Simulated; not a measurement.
Planning a run of the program on Te2Pt (1T monolayer). The input:

```yaml
crystal:
  lattice:
    - [4.0267128038, 0.0, 0.0]
    - [-2.0133564019, 3.4872355818, 0.0]
    - [0.0, 0.0, 28.7]
  atoms:
    - { symbol: Pt, position: [0.0, 0.0, 0.5] }
    - { symbol: Te, position: [0.3333333333, 0.6666666667, 0.5483232634] }
    - { symbol: Te, position: [0.6666666667, 0.3333333333, 0.4516767366] }
  periodic: [true, true, false]
kpoints:
  mp_grid: { grid: [18, 18, 1] }
hamiltonian:
  xc: pbe
  pseudopotentials: { kind: paw, paw: { folder: soft_1 } }
scf:
  occupations: { method: fixed }
  n_extra_bands: 38
output:
  optics: { e_range: [0, 12], de: 0.05, sigma: 0.1 }
```

```sh
dft run input.yaml --threads 4 --pin off --max-ram 17510MiB --backend cpu --events-out ev --progress --plain --runs-dir out
```

Q: How long will it take on 4 threads of Arm Neoverse V1, shared host, and how much memory?

It took 56 s; on shared hardware allow 28 s to 1.9 min. Peak host memory was 1.7 GiB.

[Paths, hosts, dates, memory and timing lines, banners, echoed tables and standing remarks are left out of the program output.]

[Logs are printed without paths, hosts, clocks, repeated set-up lines and the standing remarks that a program may print on its own settings, such as how far it seeks lower states.]

[Runs of the session that timed out or met a known fault of the program may be left out.]

[Cells called generated may have been cut or substituted from an entry of the Crystallography Open Database or the Materials Project.]

[Hosts, paths, dates, database ids (printed as entryN), source tags and the programs' standing remarks are cut or masked in the printed files.]
